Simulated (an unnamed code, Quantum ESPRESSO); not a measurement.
# honeycomb InAs, 1 layer: simulated STM images, part 2 of 3

Wanted: constant-height and constant-current maps of honeycomb InAs, 1 layer.

Quantum ESPRESSO 7.5; plane-wave DFT, PBE, GBRV ultrasoft pseudopotentials; geometry and cross-check by the unnamed code with PAW datasets.

So far: The structure; Relaxation with the unnamed code; SCF with pw.x.

**4. Electrostatic potential**

The electrostatic potential (plot_num = 11) is written and averaged over planes.

File pot.in:

```
&inputpp
  prefix = 'scf'
  outdir = './out'
  filplot = 'pot.dat'
  plot_num = 11
/
```

The run is started by

```
OMP_NUM_THREADS=1 mpirun -n 2 pp.x -in pot.in > pot.out
```

The program printed:

```text
[banner, memory and clock lines left out]
Program POST-PROC v.7.5 starts

          URL

     ./out/scf.save/

     IMPORTANT: XC functional enforced from input :
     Exchange-correlation= PBE
                           (   1   4   3   4   0   0   0)
     Any further DFT definition will be discarded
     Please, verify this is what you really want

     negative rho (up, down):  2.319E-04 0.000E+00

     Calling punch_plot, plot_num =  11
     Writing data to file  pot.dat
     Message from routine chdens:
     namelist plot not found or invalid, exiting
```

Numbers from this step:

- slope of the potential above: 0.06955 eV/Å
- upper vacuum line continued to the top atoms, over the Fermi level: 4.063 eV
- slope of the potential below: 0.06940 eV/Å
- lower vacuum line continued to the bottom atoms, over the Fermi level: 5.175 eV

Electrostatic potential energy of an electron; zero at the Fermi level, which the smearing puts inside the gap. Potential energy, planar mean against z:

```
z (Å)  potential energy, planar mean (eV)
  0.0                                4.62
  0.5                                4.65
  1.0                                4.69
  1.5                                4.72
  2.0                                4.76
  2.5                                4.79
  3.0                                4.83
  3.5                                4.86
  4.0                                4.90
  4.5                                4.93
  5.0                                4.96
  5.5                                4.96
  6.0                                4.88
  6.5                                4.47
  7.0                                2.81
  7.5                                3.07
  8.0                                13.7
  8.5                               -6.16
  9.0                               -6.52
  9.5                               0.188
 10.0                                3.20
 10.5                                3.92
 11.0                                4.15
 11.5                                4.24
 12.0                                4.29
 12.5                                4.33
 13.0                                4.36
 13.5                                4.40
 14.0                                4.43
 14.5                                4.47
 15.0                                4.50
 15.5                                4.54
 16.0                                4.57
 16.5                                4.61
```

The vacuum slopes by 70 meV/Å, alike on both sides: the field of the images of an uncorrected polar slab, so these levels are no clean work functions.

**5. Denser mesh at fixed density**

An energy window needs more k-points and empty bands than the ground state, and tightly converged tails in the vacuum.

File nscf.in:

```
&control
  prefix = 'nscf'
  outdir = './out'
  pseudo_dir = './pseudo'
  calculation = 'nscf'
/
&system
  ibrav = 0
  nat = 2
  ntyp = 2
  ecutwfc = 40
  ecutrho = 200
  occupations = 'smearing'
  smearing = 'gaussian'
  degauss = 0.01
  nbnd = 16
/
&electrons
  conv_thr = 1e-09
  mixing_beta = 0.4
  electron_maxstep = 120
  mixing_mode = 'local-TF'
  diago_full_acc = .true.
/
ATOMIC_SPECIES
  As  74.9216  as_pbe_v1.uspp.F.UPF
  In  114.8180  in_pbe_v1.4.uspp.F.UPF
CELL_PARAMETERS angstrom
  4.35999999999991 0.00000000000000 0.00000000000000
  -2.17999999999996 3.77587076050008 0.00000000000000
  0.00000000000000 0.00000000000000 16.66000000000000
ATOMIC_POSITIONS crystal
  As  0.666666666667 0.333333333333 0.480192076800
  In  0.333333333333 0.666666666667 0.519807923200
K_POINTS automatic
  18 18 1 0 0 0
```

The run is started by

```
cp -r out/scf.save out/nscf.save
cp out/scf.xml out/nscf.xml
OMP_NUM_THREADS=1 mpirun -n 2 pw.x -nk 1 -in nscf.in > nscf.out
```

The program printed:

```text
[banner, memory and clock lines left out]
Program PWSCF v.7.5 starts
[citation notice left out]

[...]
Message from routine setup:
[...]
bravais-lattice index     =            0
     lattice parameter (alat)  =       8.2392  a.u.
     unit-cell volume          =    1850.8670 (a.u.)^3
     number of atoms/cell      =            2
     number of atomic types    =            2
     number of electrons       =        18.00
     number of Kohn-Sham states=           16
     kinetic-energy cutoff     =      40.0000  Ry
     charge density cutoff     =     200.0000  Ry
     Exchange-correlation=  SLA  PW   PBX  PBC
                           (   1   4   3   4   0   0   0)

[...]
PseudoPot. # 1 for As read from file:
     ./pseudo/as_pbe_v1.uspp.F.UPF
     Pseudo is Ultrasoft + core correction, Zval =  5.0
     Generated by new atomic code, or converted to UPF format
     Using radial grid of  875 points,  6 beta functions with:
                l(1) =   0
                l(2) =   0
                l(3) =   1
                l(4) =   1
                l(5) =   2
                l(6) =   2
     Q(r) pseudized with  8 coefficients,  rinner =    1.300   1.300   1.300
                                                       1.300   1.300

     PseudoPot. # 2 for In read from file:
     ./pseudo/in_pbe_v1.4.uspp.F.UPF
     Pseudo is Ultrasoft + core correction, Zval = 13.0
     Generated by new atomic code, or converted to UPF format
     Using radial grid of  889 points,  6 beta functions with:
                l(1) =   0
                l(2) =   0
                l(3) =   1
                l(4) =   1
                l(5) =   2
                l(6) =   2
     Q(r) pseudized with  6 coefficients,  rinner =    1.400   1.400   1.400
                                                       1.400   1.400

     atomic species   valence    mass     pseudopotential
     As                5.00    74.92160     As( 1.00)
     In               13.00   114.81800     In( 1.00)

      6 Sym. Ops. (no inversion) found

[...]
number of k points=    37  Gaussian smearing, width (Ry)=  0.0100
[...]
Dense  grid:    88479 G-vectors     FFT dimensions: (  40,  40, 144)

     Smooth grid:    63271 G-vectors     FFT dimensions: (  36,  36, 128)

     The potential is recalculated from file :
     ./out/nscf.save/charge-density

     negative rho (up, down):  2.319E-04 0.000E+00
     Starting wfcs are   13 randomized atomic wfcs +    3 random wfcs

     Band Structure Calculation
     Davidson diagonalization with overlap
     c_bands:  1 eigenvalues not converged
     c_bands:  1 eigenvalues not converged

     ethr =  5.56E-12,  avg # of iterations = 65.2

     End of band structure calculation

          k = 0.0000 0.0000 0.0000 (  7917 PWs)   bands (ev):

   -16.8260 -16.7189 -16.7189 -16.6386 -16.6386 -13.1086  -4.9978  -2.7731
    -2.7731  -1.9923   0.5124   2.1228   2.1995   2.1995   2.2497   3.2640

          k = 0.0000 0.0642 0.0000 (  7935 PWs)   bands (ev):

   -16.8254 -16.7201 -16.7183 -16.6391 -16.6378 -13.0853  -5.0232  -3.1333
    -2.8239  -1.6238   0.5437   2.0661   2.1919   2.2887   2.2968   3.2672

[...]
the Fermi energy is    -2.3638 ev
     (compare with:    -2.3694 eV, computed in scf)

[...]
```

Read from the output:

```
Fermi energy : -2.364 eV
```

**6. Image for the window -1 to 0 eV**

plot_num = 10 sums |ψ|² between emin and emax. In the Tersoff-Hamann picture the current is taken as proportional to this sum, best at low bias; filled states show at negative sample bias.

File ildos0.in:

```
&inputpp
  prefix = 'nscf'
  outdir = './out'
  filplot = 'ildos0.dat'
  plot_num = 10
  emin = -3.3638
  emax = -2.3638
/
```

The run is started by

```
OMP_NUM_THREADS=1 mpirun -n 2 pp.x -in ildos0.in > ildos0.out
```

The program printed:

```text
[banner, memory and clock lines left out]
Program POST-PROC v.7.5 starts

          URL

     ./out/nscf.save/

     IMPORTANT: XC functional enforced from input :
     Exchange-correlation= PBE
                           (   1   4   3   4   0   0   0)
     Any further DFT definition will be discarded
     Please, verify this is what you really want

     negative rho (up, down):  2.319E-04 0.000E+00

     Calling punch_plot, plot_num =  10
     Writing data to file  ildos0.dat
     Message from routine chdens:
     namelist plot not found or invalid, exiting
```

Read from the output:

```
corrugation, -1 to 0 eV, current set at 3.5 Å                                   : 0.7837 Å
decay constant κ of the states from -1 to 0 eV (the density falls as exp(−2κz)) : 1.283 Å⁻¹
```

Window -1 to 0 eV. The planar mean of the window's density by height over the top atom:

```
height over the top atom (Å)  planar mean of the window's density (e/Å³)
                        1.50                                     0.00515
                        1.70                                     0.00337
                        1.90                                     0.00215
                        2.10                                     0.00135
                        2.30                                      8.4e-4
                        2.50                                      5.2e-4
                        2.70                                      3.2e-4
                        2.90                                      1.9e-4
                        3.10                                      1.2e-4
                        3.30                                      6.9e-5
                        3.50                                      4.1e-5
                        3.70                                      2.4e-5
                        3.90                                      1.4e-5
                        4.10                                      8.4e-6
                        4.30                                      4.9e-6
                        4.50                                      2.9e-6
                        4.70                                      1.7e-6
                        4.90                                      1.0e-6
```

Density over a1 and a2. Window -1 to 0 eV about the Fermi level; constant height, 2.5 Å over the top atom.

Values in units of 1e-4 e/Å³, 12 rows by 16 columns, each cell a mean:
```
1.2 1.6 2.3 3.2 4.3 5.3 6.1 6.5 6.4 5.8 4.8 3.8 2.7 1.9 1.3 1.1
1.9 2.4 3.2 4.1 5.1 5.9 6.4 6.5 6.0 5.3 4.3 3.4 2.5 2.0 1.7 1.7
3.1 3.7 4.4 5.2 5.9 6.5 6.6 6.4 5.9 5.1 4.3 3.6 3.1 2.8 2.7 2.8
4.6 5.1 5.6 6.2 6.6 6.8 6.8 6.4 5.9 5.4 4.9 4.5 4.2 4.1 4.1 4.3
5.9 6.1 6.4 6.6 6.7 6.8 6.7 6.5 6.2 6.0 5.8 5.7 5.7 5.6 5.7 5.8
6.6 6.5 6.4 6.3 6.3 6.3 6.4 6.5 6.7 6.8 7.0 7.0 7.1 7.0 6.9 6.8
6.3 5.9 5.6 5.4 5.5 5.7 6.2 6.6 7.2 7.6 8.0 8.1 8.1 7.8 7.4 6.9
5.3 4.7 4.4 4.3 4.6 5.2 5.9 6.7 7.6 8.2 8.6 8.6 8.3 7.7 6.9 6.1
3.8 3.3 3.2 3.4 4.0 4.8 5.8 6.8 7.8 8.4 8.6 8.3 7.6 6.7 5.6 4.7
2.4 2.1 2.2 2.7 3.6 4.6 5.8 6.8 7.7 8.1 7.9 7.3 6.3 5.2 4.0 3.1
1.5 1.4 1.8 2.4 3.5 4.6 5.8 6.8 7.3 7.4 6.9 6.0 4.8 3.7 2.6 1.9
1.0 1.2 1.8 2.6 3.7 4.8 5.9 6.6 6.9 6.6 5.8 4.7 3.5 2.5 1.7 1.2
```
Columns: a1 from 0 to 0.975; rows upwards: a2 from 0 to 0.975.

Density over a1 and a2. Window -1 to 0 eV about the Fermi level; constant height, 3.5 Å over the top atom.

Ten even steps from '_' (1.16 × 1e-5 e/Å³) to '@' (6.77 × 1e-5 e/Å³), each cell a mean:
```
________..::::--==++++**************++++==----::....________
____......::----==++++************++++====--::::....________
......::::----====++++**********++++====----::::......______
..::::::----====++++************++++====----::::............
::::----====++++++************++++++====------::::::::::::::
----======++++++**************++++++======------------------
==++++++++++********************++++++++====================
++++++****************************++++++++++++++++++++++++++
************************************************************
************************************####**############**##**
##****************************##########%%##%%%%%%%%########
********++++++++++++++******######%%%%%%%%%%%%%%%%%%%%######
****++++++++++++++++++******####%%%%%%@@@@@@@@@@%%%%%%######
++++++============++++++****####%%%%@@@@@@@@@@@@%%%%####****
======--------======++++****##%%%%@@@@@@@@@@@@@@%%%%##****++
--------::::------==++++**####%%%%@@@@@@@@@@%%%%####**++++==
--::::::::::::----==++++**####%%%%@@@@@@@@%%%%####**++====--
............::::--====++**####%%%%%%%%%%%%####****++==----::
....__......::::--====++**####%%%%%%%%######**++++==--::::..
________......::--====++****############****++====--::....__
__________..::::--==++++****##########****++====--::....____
________....::----==++++****######****++++==----::....______
```
Columns: a1 from 0 to 0.975; rows upwards: a2 from 0 to 0.975.

Tip height over the top atom over a1 and a2. Window -1 to 0 eV about the Fermi level; constant current, set by the mean density at 3.5 Å.

Ten even steps from '_' (2.92 Å) to '@' (3.68 Å), each cell a mean:
```
____..::--==++****####%%%%%%%%%%%%%%%%####**++++==--::..____
....::--==++++**######%%%%%%%%%%%%%%####****++==----::......
::----==++++****####%%%%%%%%%%%%%%####****++++==----::::::::
======++******####%%%%%%%%%%%%%%######****++++====----------
++++******######%%%%%%%%%%%%%%%%######******++++++========++
******########%%%%%%%%%%%%%%%%%%########********++++++++++**
##########%%%%%%%%%%%%%%%%%%%%%%##############**********####
####%%%%%%%%%%%%%%%%%%%%%%%%%%%%%%%%########################
%%%%%%%%%%%%%%%%%%%%%%%%%%%%%%%%%%%%%%%%%%%%%%%%%%%%%%%%%%%%
%%%%%%%%%%%%%%%%%%%%%%%%%%%%%%%%%%%%%%%%%%%%%%%%%%%%%%%%%%%%
%%%%%%%%%%%%%%%%%%%%%%%%%%%%%%%%%%%%@@@@@@@@@@@@@@@@@@@@%%%%
%%%%%%%%############%%%%%%%%%%%%@@@@@@@@@@@@@@@@@@@@@@@@@@%%
%%%%##################%%%%%%%%@@@@@@@@@@@@@@@@@@@@@@@@@@%%%%
%%##########**########%%%%%%@@@@@@@@@@@@@@@@@@@@@@@@@@%%%%%%
####**************######%%%%@@@@@@@@@@@@@@@@@@@@@@@@@@%%%%##
****++++++++++****######%%%%@@@@@@@@@@@@@@@@@@@@@@%%%%%%####
++++========++++**######%%%%@@@@@@@@@@@@@@@@@@%%%%%%####****
====------====++****####%%%%@@@@@@@@@@@@@@@@@@%%%%####**++++
--::::::----==++****####%%%%@@@@@@@@@@@@@@%%%%%%##****++==--
......::::--==++****####%%%%@@@@@@@@@@%%%%%%####**++++==--::
______..::--==++**######%%%%%%@@@@%%%%%%%%####**++====::::..
______..::--==++**####%%%%%%%%%%%%%%%%%%####**++====--....__
```
Columns: a1 from 0 to 0.975; rows upwards: a2 from 0 to 0.975.

Density of the states in the window in the ca plane at fractional y = 0.333, with atoms of As within 0.2 Å of it.

Values in Å⁻³, 6 rows by 16 columns, each cell a mean:
```
0.00 0.00 0.00 0.00 0.00 0.00 0.03 0.05 0.05 0.02 0.00 0.00 0.00 0.00 0.00 0.00
0.00 0.00 0.00 0.00 0.00 0.00 0.07 0.14 0.08 0.03 0.00 0.00 0.00 0.00 0.00 0.00
0.00 0.00 0.00 0.00 0.00 0.00 0.06 0.09 0.07 0.03 0.00 0.00 0.00 0.00 0.00 0.00
0.00 0.00 0.00 0.00 0.00 0.00 0.02 0.03 0.03 0.01 0.00 0.00 0.00 0.00 0.00 0.00
0.00 0.00 0.00 0.00 0.00 0.00 0.00 0.01 0.01 0.01 0.00 0.00 0.00 0.00 0.00 0.00
0.00 0.00 0.00 0.00 0.00 0.00 0.00 0.01 0.01 0.01 0.00 0.00 0.00 0.00 0.00 0.00
```
Columns run along c (16.7 Å), rows up along a (4.4 Å). Atoms in or near the plane, at fractional coordinates: As at (0.48, 0.67).

Shared out to the nearest atoms, the density of the states in the window (by size) has 76 % on As; its largest share on one atom is 76 % (As1), and it takes 2 of the 2 atoms to pass 80 %.

**7. States from 0 to 1 eV**

File ildos1.in:

```
&inputpp
  prefix = 'nscf'
  outdir = './out'
  filplot = 'ildos1.dat'
  plot_num = 10
  emin = -2.3638
  emax = -1.3638
/
```

The run is started by

```
OMP_NUM_THREADS=1 mpirun -n 2 pp.x -in ildos1.in > ildos1.out
```

Numbers from this step:

- corrugation, 0 to 1 eV, current set at 3.5 Å: 1.912 Å
- decay constant κ of the states from 0 to 1 eV (the density falls as exp(−2κz)): 0.9128 Å⁻¹

Window 0 to 1 eV. Planar mean of the window's density against height over the top atom:

```
height over the top atom (Å)  planar mean of the window's density (e/Å³)
                        1.50                                      5.6e-5
                        1.70                                      3.4e-5
                        1.90                                      2.1e-5
                        2.10                                      1.3e-5
                        2.30                                      8.5e-6
                        2.50                                      5.7e-6
                        2.70                                      3.9e-6
                        2.90                                      2.7e-6
                        3.10                                      1.8e-6
                        3.30                                      1.3e-6
                        3.50                                      8.9e-7
                        3.70                                      6.2e-7
                        3.90                                      4.3e-7
                        4.10                                      3.1e-7
                        4.30                                      2.1e-7
                        4.50                                      1.5e-7
                        4.70                                      9.5e-8
                        4.90                                      6.2e-8
```

Density over a1 and a2. Window 0 to 1 eV about the Fermi level; constant height, 2.5 Å over the top atom.

Values in units of 1e-5 e/Å³, 12 rows by 16 columns, each cell a mean:
```
0.4 0.4 0.5 0.5 0.6 0.7 0.7 0.7 0.7 0.7 0.6 0.6 0.5 0.5 0.4 0.4
0.4 0.5 0.7 0.8 1.0 1.2 1.3 1.3 1.2 1.1 0.9 0.7 0.5 0.4 0.4 0.4
0.5 0.6 0.9 1.2 1.5 1.7 1.8 1.7 1.5 1.2 0.9 0.6 0.4 0.3 0.3 0.4
0.5 0.8 1.2 1.6 1.9 2.1 2.0 1.8 1.4 1.0 0.6 0.4 0.2 0.2 0.2 0.3
0.5 0.9 1.3 1.7 2.0 2.0 1.8 1.4 1.0 0.6 0.3 0.2 0.1 0.1 0.2 0.3
0.5 0.9 1.3 1.6 1.7 1.6 1.3 0.9 0.5 0.2 0.1 0.0 0.0 0.0 0.1 0.3
0.5 0.9 1.1 1.3 1.2 1.0 0.7 0.4 0.2 0.1 0.0 0.0 0.0 0.0 0.1 0.3
0.5 0.7 0.9 0.9 0.8 0.6 0.3 0.1 0.0 0.0 0.0 0.0 0.0 0.0 0.1 0.3
0.5 0.6 0.7 0.6 0.5 0.3 0.1 0.0 0.0 0.0 0.0 0.0 0.0 0.1 0.2 0.3
0.4 0.5 0.5 0.4 0.3 0.2 0.1 0.0 0.0 0.0 0.0 0.0 0.1 0.1 0.2 0.3
0.4 0.4 0.4 0.3 0.3 0.2 0.1 0.1 0.1 0.1 0.1 0.1 0.2 0.2 0.3 0.4
0.4 0.4 0.4 0.4 0.4 0.3 0.3 0.3 0.3 0.3 0.3 0.3 0.3 0.4 0.4 0.4
```
Columns: a1 from 0 to 0.975; rows upwards: a2 from 0 to 0.975.

Density over a1 and a2. Window 0 to 1 eV about the Fermi level; constant height, 3.5 Å over the top atom.

Values in units of 1e-6 e/Å³, 12 rows by 16 columns, each cell a mean:
```
0.8 0.9 0.8 0.9 1.0 1.1 1.0 1.1 1.0 1.1 1.0 0.9 0.9 0.9 0.8 0.8
0.8 0.9 1.0 1.1 1.3 1.4 1.4 1.4 1.4 1.3 1.1 1.0 1.0 0.8 0.8 0.8
0.9 1.0 1.2 1.4 1.5 1.5 1.6 1.5 1.5 1.4 1.1 0.9 0.9 0.8 0.8 0.8
0.9 1.2 1.3 1.4 1.7 1.7 1.7 1.5 1.4 1.3 1.0 0.8 0.7 0.6 0.6 0.7
0.9 1.2 1.5 1.5 1.7 1.7 1.6 1.5 1.2 1.0 0.8 0.7 0.6 0.6 0.6 0.8
0.9 1.2 1.5 1.4 1.6 1.5 1.4 1.2 0.9 0.7 0.6 0.5 0.4 0.5 0.6 0.7
0.9 1.2 1.3 1.4 1.3 1.3 1.0 0.8 0.7 0.5 0.4 0.3 0.3 0.4 0.6 0.7
0.9 1.1 1.2 1.2 1.1 0.9 0.8 0.6 0.5 0.3 0.2 0.2 0.3 0.4 0.6 0.8
0.9 1.0 1.0 0.9 0.9 0.7 0.6 0.5 0.4 0.2 0.2 0.2 0.4 0.5 0.6 0.7
0.8 0.9 0.9 0.9 0.7 0.6 0.6 0.5 0.4 0.4 0.4 0.4 0.5 0.6 0.6 0.8
0.8 0.8 0.8 0.8 0.7 0.6 0.6 0.6 0.6 0.6 0.6 0.6 0.6 0.7 0.8 0.8
0.8 0.8 0.8 0.9 0.8 0.8 0.8 0.8 0.8 0.8 0.8 0.8 0.8 0.8 0.8 0.8
```
Columns: a1 from 0 to 0.975; rows upwards: a2 from 0 to 0.975.

Tip height over the top atom over a1 and a2. Window 0 to 1 eV about the Fermi level; constant current, set by the mean density at 3.5 Å.

Values in Å, 12 rows by 16 columns, each cell a mean:
```
3.47 3.50 3.49 3.52 3.57 3.56 3.61 3.58 3.60 3.58 3.56 3.54 3.52 3.50 3.47 3.46
3.45 3.52 3.59 3.64 3.67 3.69 3.73 3.72 3.71 3.65 3.66 3.58 3.54 3.47 3.45 3.45
3.52 3.55 3.66 3.70 3.74 3.73 3.78 3.73 3.75 3.67 3.65 3.54 3.52 3.42 3.39 3.45
3.53 3.60 3.70 3.73 3.77 3.81 3.78 3.74 3.73 3.64 3.57 3.47 3.35 3.28 3.31 3.40
3.53 3.63 3.75 3.76 3.79 3.78 3.79 3.73 3.67 3.56 3.38 3.22 2.87 2.95 3.20 3.37
3.52 3.62 3.74 3.73 3.75 3.72 3.72 3.60 3.50 3.37 2.90 2.39 2.15 2.25 3.15 3.38
3.53 3.62 3.69 3.72 3.71 3.66 3.59 3.47 3.13 2.40 2.24 2.29 2.27 2.20 2.75 3.37
3.52 3.60 3.66 3.66 3.62 3.53 3.40 3.14 2.35 2.27 2.37 2.39 2.29 2.18 3.06 3.37
3.53 3.54 3.58 3.54 3.51 3.37 3.10 2.38 2.24 2.32 2.37 2.32 2.22 2.42 3.19 3.38
3.49 3.52 3.49 3.47 3.41 3.24 2.85 2.16 2.21 2.24 2.23 2.24 2.40 3.06 3.32 3.44
3.45 3.46 3.44 3.41 3.35 3.26 3.17 3.05 2.76 2.68 2.93 3.10 3.23 3.32 3.39 3.45
3.44 3.45 3.44 3.46 3.46 3.42 3.40 3.42 3.40 3.42 3.40 3.42 3.46 3.43 3.45 3.45
```
Columns: a1 from 0 to 0.975; rows upwards: a2 from 0 to 0.975.

**8. Image for the window -0.3 to 0 eV**

File ildos2.in:

```
&inputpp
  prefix = 'nscf'
  outdir = './out'
  filplot = 'ildos2.dat'
  plot_num = 10
  emin = -2.6638
  emax = -2.3638
/
```

The run is started by

```
OMP_NUM_THREADS=1 mpirun -n 2 pp.x -in ildos2.in > ildos2.out
```

Window -0.3 to 0 eV. The planar mean of the window's density stays at 0 e/Å³ for height over the top atom from 1.5 to 4.9 Å.

The density is 0 e/Å³ all over the map of a1 and a2.

[end of part 2 of 3]

[Logs are printed without paths, hosts, clocks, repeated set-up lines and the standing remarks that a program may print on its own settings, such as how far it seeks lower states.]

[Hosts, paths, dates, database ids (printed as entryN), source tags and the programs' standing remarks are cut or masked in the printed files.]

[Maps of the electrostatic potential energy from the unnamed code leave out the sawtooth potential of an applied field or a dipole correction, so their vacuum need not be flat; planar profiles and work functions include it.]
